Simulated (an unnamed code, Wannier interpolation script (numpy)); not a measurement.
**honeycomb GaSb sheet capped with F on both sides: intrinsic spin Hall effect**

Wanted: a Wannier model of honeycomb GaSb sheet capped with F on both sides with spin–orbit coupling and its spin Hall conductivity.

Program: the unnamed code. Level of theory: PBE, plane waves, spinors with spin–orbit coupling; Wannier interpolation. Results are calculated unless marked as measured.

### 1. The starting structure

The cell holds 4 atoms: 1 Ga, 1 Sb and 2 F. Its edges and angles: a = 4.620 Å, b = 4.620 Å, c = 17.350 Å, α = 90.0°, β = 90.0°, γ = 120.0°. own sheet built from covalent radii, 13 A of vacuum; start for a relaxation. Vacuum lies along c.

 

### 2. Coarse relaxation

The built sheet is only a guess, so atoms and in-plane cell are relaxed first, cheaply: no spin–orbit coupling and a coarse mesh. The height of the cell is held.

input.yaml

```yaml
crystal:
  lattice:
    - [4.619559, 0.0, 0.0]
    - [-2.309779, 4.000655, 0.0]
    - [0.0, 0.0, 17.35]
  atoms:
    - { symbol: Ga, position: [0.33333333, 0.66666667, 0.51974063] }
    - { symbol: Sb, position: [0.66666667, 0.33333333, 0.4851585] }
    - { symbol: F, position: [0.33333333, 0.66666667, 0.62291066] }
    - { symbol: F, position: [0.66666667, 0.33333333, 0.3721902] }
kpoints:
  mp_grid: { grid: [4, 4, 1] }
scf:
  occupations: { method: fermi_dirac, width: 0.05 }
  max_iter: 100
hamiltonian:
  xc: pbe
relax:
  adjacent_minimum: "off"
  f_tol: 0.05
  max_steps: 40
  cell: { fix: [c, alpha, beta] }
```

Command:

```sh
$ dft run input.yaml --threads 4 --pin off --max-ram 10240MiB --backend cpu --events-out ev --progress --plain --runs-dir out
```

Numbers of over 12 decimals in the logs are rounded to 6 here.

What it wrote:

```text
Engine: dft, aarch64-unknown-linux-gnu
Pseudopotentials: kind: paw
Pseudopotential: Ga, paw, valence charge 13, recommended cutoff 420 eV (normal), Ga.paw
Pseudopotential: Sb, paw, valence charge 15, recommended cutoff 420 eV (normal), Sb.paw
Pseudopotential: F, paw, valence charge 7, recommended cutoff 420 eV (normal), F.paw
Functional definition: PBE
  parameter kappa = 0.804
[...]
cell:  # Å, volume = 321.6594 Å³
    - [4.626825, -2.89129206923462e-7, 0]
    - [-2.313412, 4.006948, 0]
    - [0, 0, 17.35]
  atoms:
    - { symbol: Ga, position: [0.333333, 0.666667, 0.518936] }
    - { symbol: Sb, position: [0.666667, 0.333333, 0.485351] }
    - { symbol: F, position: [0.333333, 0.666667, 0.622118] }
    - { symbol: F, position: [0.666667, 0.333333, 0.373595] }
[key lines of the parts left out:]
SCF converged after 7 iterations
Free energy (F): -11884.051636 eV
Fermi energy:    -3.903402 eV
P = ⅓ Tr σ = 0.0113 GPa (0.113 kbar)
```

The job ended after 3 s (4 threads of Arm Neoverse V2, shared host; peak memory 0.54 GiB).

Relaxation path:

```tsv
step	energy less that of the first step (eV)	largest force component (eV/Å)	pressure (GPa)	volume (Å³)
1	0.0000	0.4541	-0.15	320.65
2	-0.0028	0.1496	0.08	321.44
3	-0.0048	0.0251	0.01	321.66
4*	-0.0053	0.0250	0.01	321.66
```

Relaxation steps marked * repeat the geometry before them on a plane-wave basis chosen anew for their cell, so energy and pressure can jump there.

Forces are held to the 6 operations that the run works with; a distortion that breaks them can't arise in this run.

```tsv
cell as run	before	after	change
a (Å)	4.620	4.627	+0.2 %
b (Å)	4.620	4.627	+0.2 %
```

The atoms that moved most (Å, along periodic axes as changes of fractional coordinates times the final cell, across vacuum about the mean position):

```tsv
atom	dx	dy	dz	length
F4	0.000	0.000	0.024	0.024
Ga1	0.000	0.000	-0.014	0.014
F3	0.000	0.000	-0.014	0.014
```

The relaxed structure:

```xyz
4
Lattice="4.6268 0.0000 0.0000 -2.3134 4.0069 0.0000 0.0000 0.0000 17.3500" Properties=species:S:1:pos:R:3
Ga    0.0000    2.6713    9.0035
Sb    2.3134    1.3356    8.4208
F     0.0000    2.6713   10.7937
F     2.3134    1.3356    6.4819
```

### 3. Relaxation

A finer mesh and a tighter force limit carry the relaxation on; a new start also renews the basis for the changed cell.

input.yaml

```yaml
crystal:
  lattice:
    - [4.6268250847, -2.891e-07, 0.0]
    - [-2.313412292, 4.0069482068, 0.0]
    - [0.0, 0.0, 17.35]
  atoms:
    - { symbol: Ga, position: [0.3333333333, 0.6666666667, 0.5189358443] }
    - { symbol: Sb, position: [0.6666666667, 0.3333333333, 0.4853511269] }
    - { symbol: F, position: [0.3333333333, 0.6666666667, 0.6221178015] }
    - { symbol: F, position: [0.6666666667, 0.3333333333, 0.3735952173] }
kpoints:
  mp_grid: { grid: [6, 6, 1] }
scf:
  occupations: { method: fermi_dirac, width: 0.05 }
  max_iter: 100
hamiltonian:
  xc: pbe
relax:
  adjacent_minimum: "off"
  f_tol: 0.01
  max_steps: 60
  cell: { fix: [c, alpha, beta] }
```

What it wrote:

```text
[...]
Crystal: 4 atoms, lattice volume = 321.659 Å³
Basis set: ecut = 420 eV, 6339 PW (Γ), exchange–correlation on 64×64×240 points (8 copies of the dense FFT grid, shifted against one another)
Bands: 26, of which v1, the nominal top of the filled ones, is band 21 counted from 1 (20 counted from 0)
Symmetry: 6 space group operations
[...]
k-points: 7 of 36 (time reversal used)
[...]
--- Relaxed structure (4 steps of the walk, 3 accepted, 1 SCFs on fresh bases) ---
[...]
cell:  # Å, volume = 320.1266 Å³
    - [4.615788, -2.8840002955582383e-7, 0]
    - [-2.307894, 3.997390, 0]
    - [0, 0, 17.35]
  atoms:
    - { symbol: Ga, position: [0.333333, 0.666667, 0.519437] }
    - { symbol: Sb, position: [0.666667, 0.333333, 0.484835] }
    - { symbol: F, position: [0.333333, 0.666667, 0.622552] }
    - { symbol: F, position: [0.666667, 0.333333, 0.373176] }
[key lines of the parts left out:]
SCF converged after 6 iterations
Free energy (F): -11884.128984 eV
Fermi energy:    -3.871958 eV
P = ⅓ Tr σ = -0.0073 GPa (-0.073 kbar)
```

Elapsed: 5.2 s, on 4 threads; peak memory 0.58 GiB; 19 s of CPU time.

Step by step:

```tsv
step	energy less that of the first step (eV)	largest force component (eV/Å)	pressure (GPa)	volume (Å³)
1	0.0000	0.0582	-0.02	321.66
2	0.0001	0.0622	-0.07	320.38
3	-0.0010	0.0132	-0.02	320.65
4	-0.0013	0.0056	0.00	320.13
5*	-0.0004	0.0055	-0.01	320.13
```

Relaxation steps marked * repeat the geometry before them on a plane-wave basis chosen anew for their cell, so energy and pressure can jump there. Relaxation step 2 was tried and not accepted.

The run keeps the 6 symmetry operations that it works with, so distortions that break them were not tested.

```tsv
cell as run	before	after	change
a (Å)	4.627	4.616	-0.2 %
b (Å)	4.627	4.616	-0.2 %
```

The relaxed structure:

```cif
data_structure
_symmetry_space_group_name_H-M 'P 1'
_symmetry_Int_Tables_number 1
_cell_length_a 4.6158
_cell_length_b 4.6158
_cell_length_c 17.3500
_cell_angle_alpha 90.000
_cell_angle_beta 90.000
_cell_angle_gamma 120.000
_cell_volume 320.13
loop_
_atom_site_label
_atom_site_type_symbol
_atom_site_fract_x
_atom_site_fract_y
_atom_site_fract_z
_atom_site_occupancy
Ga1 Ga 0.33333 0.66667 0.51944 1
Sb2 Sb 0.66667 0.33333 0.48484 1
F3 F 0.33333 0.66667 0.62255 1
F4 F 0.66667 0.33333 0.37318 1
```

### 4. SCF on spinors

A spin Hall current needs spin–orbit coupling here, so the states are spinors from the start. The run fixes the density and the energy scale for the windows of the Wannier step. A path through the zone is solved too, as a test for the model.

input.yaml

```yaml
crystal:
  lattice:
    - [4.6157880021, -2.884e-07, 0.0]
    - [-2.3078937513, 3.9973898125, 0.0]
    - [0.0, 0.0, 17.35]
  atoms:
    - { symbol: Ga, position: [0.3333333333, 0.6666666667, 0.5194371909] }
    - { symbol: Sb, position: [0.6666666667, 0.3333333333, 0.4848351988] }
    - { symbol: F, position: [0.3333333333, 0.6666666667, 0.6225516594] }
    - { symbol: F, position: [0.6666666667, 0.3333333333, 0.3731759409] }
kpoints:
  mp_grid: { grid: [5, 5, 1] }
  band_path:
    path:
      - [0.0, 0.0, 0.0]
      - [0.5, 0.0, 0.0]
      - [0.3333333333, 0.3333333333, 0.0]
      - [0.0, 0.0, 0.0]
    npoints: 15
scf:
  occupations: { method: fermi_dirac, width: 0.05 }
  n_extra_bands: 12
  max_iter: 120
hamiltonian:
  xc: pbe
magnetization:
  noncollinear: true
  spin_orbit: true
output:
  write_bands: true
  eigenvalues: true
checkpoint:
  write: ck
```

What it wrote:

```text
[...]
non-collinear run that drives no moment, with spin-orbit: no starting moment large enough to seed its density (crystal.atoms[].spin), no starting occupations that ask for one, no magnetisation constraint and no magnetic field, so the semilocal B_xc is pinned to zero
Crystal: 4 atoms, lattice volume = 320.127 Å³
Basis set: ecut = 420 eV, 6291 PW (Γ)
Bands: 54, of which v1, the nominal top of the filled ones, is band 42 counted from 1 (41 counted from 0)
Symmetry: 6 space group operations + 6 with time reversal
[...]
k-points: 5 of 25 (time reversal used)
Projection manifold: j_resolved (fully-relativistic pseudo-atomic orbitals)
[...]
SCF iter   1: F=—  HF=-11888.736508 eV  |F-HF|=—  |Δ(HF+E_count)|=         —  Δρ=4.56e-2  dr2=7.18e0  dr2_m=0.00e0 (ungated)  ethr=3.10e-3  |M|=0.00e0 ∫|m|=0.00e0 μB  |m|>n=0.0e0 m-floor=0.0e0 τ_xc=0.0e0  β_m=1.00  ⟨swp⟩=11.6  Hψ=1695  notcnv=0  defer=5
[...]
spin=Noncollinear: LDOS preconditioning applied to the charge; magnetization (m_x, m_y, m_z) channels mix plain (no charge-response kernel on spin).
SCF iter   2: F=—  HF=-11891.439783 eV  |F-HF|=—  |Δ(HF+E_count)|=    2.70e0  Δρ=9.96e-2  dr2=2.63e1  dr2_m=0.00e0 (ungated)  ethr=3.10e-3  |M|=0.00e0 ∫|m|=0.00e0 μB  |m|>n=0.0e0 m-floor=0.0e0 τ_xc=0.0e0  β_m=0.58  ⟨swp⟩=5.0  Hψ=843  notcnv=0  defer=30  recentre
[...]
SCF iter  10: F=-11886.605410 eV  HF=-11886.605410 eV  |F-HF|=1.16e-8  |Δ(HF+E_count)|=   1.03e-7  Δρ=3.67e-6  dr2=5.27e-8  dr2_m=0.00e0 (ungated)  ethr=2.38e-10  |M|=0.00e0 ∫|m|=0.00e0 μB  |m|>n=0.0e0 m-floor=0.0e0 τ_xc=0.0e0  ⟨swp⟩=14.6  Hψ=1319  notcnv=0
SCF 1 converged in 10 iterations: F = -11886.605410 eV  dr2 = 5.27e-8
[...]
NSCF: frozen V_eff on 46 k-points
SCF converged after 10 iterations
Magnetization: |M| = 0.0000 μB,  M = (+0.0000, +0.0000, +0.0000) μB
Absolute magnetization: 0.0000 μB (∫|m|)
  site 0: m = (+0.0000, +0.0000, +0.0000) μB, |m| = 0.0000 μB  (R = 0.74 Å)
  site 1: m = (+0.0000, +0.0000, +0.0000) μB, |m| = 0.0000 μB  (R = 0.80 Å)
  site 2: m = (+0.0000, +0.0000, +0.0000) μB, |m| = 0.0000 μB  (R = 0.74 Å)
  site 3: m = (+0.0000, +0.0000, +0.0000) μB, |m| = 0.0000 μB  (R = 0.80 Å)
Free energy (F): -11886.605410 eV
[...]
Internal energy: -11886.599866 eV  (E = F + TS)
E sigma→0 (E₀):  -11886.602638 eV
Entropy (-TS):   -0.005544 eV (-1.386 meV/atom)
Fermi energy:    -3.784130 eV
[...]
--- Band table (eV; the first three rows and the last of 5) ---
  k-point 0: bands = [... 38 lower, -4.2052, -4.2052, -3.7900, -3.7900, -3.7783, -3.7783, -2.0570, -2.0570, ... 8 higher]
  k-point 1: bands = [... 38 lower, -5.8028, -5.7364, -4.3539, -4.3373, -2.3888, -2.2283, -1.6960, -1.6001, ... 8 higher]
  k-point 2: bands = [... 38 lower, -6.5524, -6.5408, -4.7584, -4.7553, -2.1744, -2.1471, -1.1575, -1.1456, ... 8 higher]
  k-point 4: bands = [... 38 lower, -6.6812, -6.6583, -5.4837, -5.3379, -1.0553, -0.9062, -0.5437, -0.4141, ... 8 higher]
```

Wall time 29 s (4 threads); peak memory 1.6 GiB; 1.9 min of CPU time.

This step gave:

| Quantity | Value |
| --- | --- |
| Fermi energy | -3.784 eV |
| gap, the smaller of mesh and path | 0.012 eV |

The run, held to time reversal, converged; its Fermi energy lies at -3.78 eV on this program's zero.

### 5. Topological invariants

The run restarts from the converged density, follows the filled states over planes of the zone, and reads parities where the symmetry of the state allows it.

input.yaml, the sections that differ from step 4:

```yaml
kpoints:
  mp_grid: { grid: [5, 5, 1] }
checkpoint:
  read: ck
output:
  topological_invariants: true
# crystal, scf, hamiltonian, magnetization: as in step 4
```

What it wrote:

```text
[...]
Crystal: 4 atoms, lattice volume = 320.127 Å³
Basis set: ecut = 420 eV, 6291 PW (Γ)
Bands: 54, of which v1, the nominal top of the filled ones, is band 42 counted from 1 (41 counted from 0)
Symmetry: 6 space group operations + 6 with time reversal
[...]
k-points: 5 of 25 (time reversal used)
[...]
--- Topological invariants of the lowest 42 bands, as many as the electrons (of this functional, at the state reached) ---
  two sampled axes: the sheet's index is ν = 1
  bands 42 and 43 are separated throughout the plane, as estimated from the states at the SCF's k-points
  smallest direct gap kept (no minimum is searched for): 0.0117 eV, known to 1.3e-3 eV, at k = (0.0000, 0.0000, 0.0000) in reciprocal vectors
  plane       ν
  k3 = 0      1
[key lines of the parts left out:]
Converged-ψ floor refinement (derivative, response, wavefunction or occupation consumer): ⟨swp⟩=7.4  Hψ=2133  notcnv=0
SCF converged after 2 iterations
Magnetization: |M| = 0.0000 μB,  M = (+0.0000, +0.0000, +0.0000) μB
Free energy (F): -11886.605410 eV
Fermi energy:    -3.783940 eV
```

The job ended after 25 s (4 threads; peak memory 1.7 GiB; 86 s of CPU time).

Planes of the zone:

```tsv
normal	place	result
b3	centre	ν = 1
```

The Z₂ index is 1: the filled bands are those of a quantum spin Hall system, with protected edge states across the direct gap.

### 6. Overlaps and projections

The dense sums are done on a tight-binding model made from this coarse mesh. The frozen window covers the Fermi energy, where the model has to be best; the outer window reaches high to give the trial orbitals states to project on.

Trial orbitals: Ga 4s, Ga 4p, Ga 3d, Sb 5s, Sb 5p, Sb 4d, F 2s and F 2p (52 spinor functions). The windows are counted from the Fermi energy of the run before: outer to 12.8 eV above it, frozen to 3.0 eV.

input.yaml, the sections that differ from step 5:

```yaml
output:
  wannier:
    kmesh: [4, 4, 1]
    projections:
      - { species: Ga, l: s, shell: 4 }
      - { species: Ga, l: p, shell: 4 }
      - { species: Ga, l: d, shell: 3 }
      - { species: Sb, l: s, shell: 5 }
      - { species: Sb, l: p, shell: 5 }
      - { species: Sb, l: d, shell: 4 }
      - { species: F, l: s, shell: 2 }
      - { species: F, l: p, shell: 2 }
    seedname: w
    disentanglement:
      window: [-34.62, 8.98]
      frozen_window: [-34.62, -0.78]
      conv_tol: 1.0e-07
      mix: 1.0
    minimise: true
    conv_tol: 1.0e-05
    max_iter: 1500
    write_tb: true
# crystal, kpoints, scf, hamiltonian, magnetization, checkpoint: as in step 5
```

What it wrote:

```text
[...]
Crystal: 4 atoms, lattice volume = 320.127 Å³
Basis set: ecut = 420 eV, 6291 PW (Γ)
Bands: 54, of which v1, the nominal top of the filled ones, is band 42 counted from 1 (41 counted from 0)
Symmetry: 6 space group operations + 6 with time reversal
[...]
k-points: 5 of 25 (time reversal used)
Projection manifold: j_resolved (fully-relativistic pseudo-atomic orbitals)
[...]
SCF iter   2: F=-11886.605410 eV  HF=-11886.605410 eV  |F-HF|=8.50e-8  |Δ(HF+E_count)|=   5.81e-8  Δρ=5.87e-6  dr2=8.79e-8  dr2_m=0.00e0 (ungated)  ethr=1.34e-10  |M|=0.00e0 ∫|m|=0.00e0 μB  |m|>n=0.0e0 m-floor=0.0e0 τ_xc=0.0e0  ⟨swp⟩=9.4  Hψ=1159  notcnv=0
SCF 1 converged in 2 iterations: F = -11886.605410 eV  dr2 = 8.79e-8
[...]
WARN: eigensolver did not converge (k=5): 6 band(s) unlocked after 20 sweeps at ethr=1.65e-12 eV (storage-precision floor; scheduled 1.00e-12 eV) (lowest unlocked band 53, counted from 0; max residual 7.79e-4 eV among the unlocked bands, 7.79e-4 eV over every band; other slots of this pass that fall short are told together in one closing line; warning suppressed until the next SCF loop or pass starts)
the Wannier pass solved 6 of the 16 points of its mesh, and has the states at the others by symmetry: states obtained by the crystal's operations at points that were solved too leave a residual of 2.28e-13 eV (read by the count's bands and the next), within 6.67e-6 eV
[...]
SCF converged after 2 iterations
Magnetization: |M| = 0.0000 μB,  M = (+0.0000, +0.0000, +0.0000) μB
Absolute magnetization: 0.0000 μB (∫|m|)
  site 0: m = (+0.0000, +0.0000, +0.0000) μB, |m| = 0.0000 μB  (R = 0.74 Å)
  site 1: m = (+0.0000, +0.0000, +0.0000) μB, |m| = 0.0000 μB  (R = 0.80 Å)
  site 2: m = (+0.0000, +0.0000, +0.0000) μB, |m| = 0.0000 μB  (R = 0.74 Å)
  site 3: m = (+0.0000, +0.0000, +0.0000) μB, |m| = 0.0000 μB  (R = 0.80 Å)
Free energy (F): -11886.605410 eV
[...]
Internal energy: -11886.599866 eV  (E = F + TS)
E sigma→0 (E₀):  -11886.602638 eV
Entropy (-TS):   -0.005544 eV (-1.386 meV/atom)
Fermi energy:    -3.783940 eV
[...]
--- Band table (eV; the first three rows and the last of 5) ---
  k-point 0: bands = [... 38 lower, -4.2050, -4.2050, -3.7898, -3.7898, -3.7781, -3.7781, -2.0569, -2.0569, ... 8 higher]
  k-point 1: bands = [... 38 lower, -5.8028, -5.7363, -4.3537, -4.3371, -2.3886, -2.2282, -1.6959, -1.6000, ... 8 higher]
  k-point 2: bands = [... 38 lower, -6.5525, -6.5408, -4.7583, -4.7552, -2.1742, -2.1469, -1.1574, -1.1455, ... 8 higher]
  k-point 4: bands = [... 38 lower, -6.6812, -6.6584, -5.4836, -5.3378, -1.0552, -0.9062, -0.5436, -0.4139, ... 8 higher]
Wannier search: line search 1 of at most 1500: gauge-dependent spread (as the search counts it) 14.8609590 Å², largest recent change 4.8e0 Å² and fall left 6.3e-2 Å² against conv_tol 1.0e-5 Å², 0 stops escaped
WARN: <dir> 600 periodic images of 576 elements of H(R) lie 4.88e-4 to 1.95e-3 Å beyond their element's nearest image, near the 9.77e-4 Å window within which an element is shared among its images; whether they share it moves the interpolated H(k) by 4.2e-2 eV (Frobenius norm, root mean square over the Brillouin zone); at the model's own mesh points H(k) does not change
```

The job ended after 31 s (4 threads; peak memory 1.7 GiB; 2 min of CPU time).

Read from the output:

| Property | Result |
| --- | --- |
| gauge-invariant spread | 35.54 Å² |
| total spread | 40.82 Å² |
| line searches of the spread | 37 |
| subspace iterations | 48 |
| mean miss of frozen states between mesh points | 0.003078 eV |

The run warns that some states missed the solver's threshold; the test on the path below shows whether that reached the model.

(Continued in part 2 of 2.)

[Logs and program files are shortened in this print: banners, set-up blocks, solver, clock and traceback lines can be left out without a mark of their own.]

[Logs are printed without paths, hosts, clocks, repeated set-up lines and the standing remarks that a program may print on its own settings, such as how far it seeks lower states.]

[Hosts, paths, dates, database ids (printed as entryN), source tags and the programs' standing remarks are cut or masked in the printed files.]

[Where a cell is said to come from a database of computed structures, the database is the Materials Project.]

[Lattice constants of own cells that a recipe calls measured were typed without a cited source.]
